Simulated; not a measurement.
SiC wire along [111], 14 atoms a period, H-terminated: electronic bands.

Method: DFT PBE, plane waves, PAW; bands of a perfect wire; PAW set soft_1. Run with cutoff 420 eV, 1×1×11 k-mesh, Fermi-Dirac occupations, smearing width 0.05 eV, PAW set soft 1. The program's warnings: xc potential rough in thin density.

The electronic bands at the labelled points (eV, zero at the Fermi level; v1 is the highest filled band, c1 the lowest empty one):

```tsv
point	v4	v3	v2	v1	c1	c2	c3	c4
Γ	-3.27	-2.86	-2.86	-2.42	2.45	2.49	2.53	3.18
halfway	-3.16	-2.85	-2.85	-2.61	2.58	2.65	2.69	3.10
Z	-3.11	-3.08	-2.84	-2.84	2.57	2.97	3.02	3.09
```

Q: What are the main numbers here, and why do they look so?

The path shows a direct gap of 4.87 eV (valence top at Γ, conduction bottom at Γ). The 74 valence electrons fill 37 bands exactly, which allows a gap.

Cost of the run (SCF, bands and DOS, PBE, Si7H18C7, 32 atoms, k-mesh 1×1×11, cutoff 420 eV): 3.4 min of wall time on 4 threads of Arm Neoverse V1, shared host.

[Logs are printed without paths, hosts, clocks, repeated set-up lines and the standing remarks that a program may print on its own settings, such as how far it seeks lower states.]

[Hosts, paths, dates, database ids (printed as entryN), source tags and the programs' standing remarks are cut or masked in the printed files.]
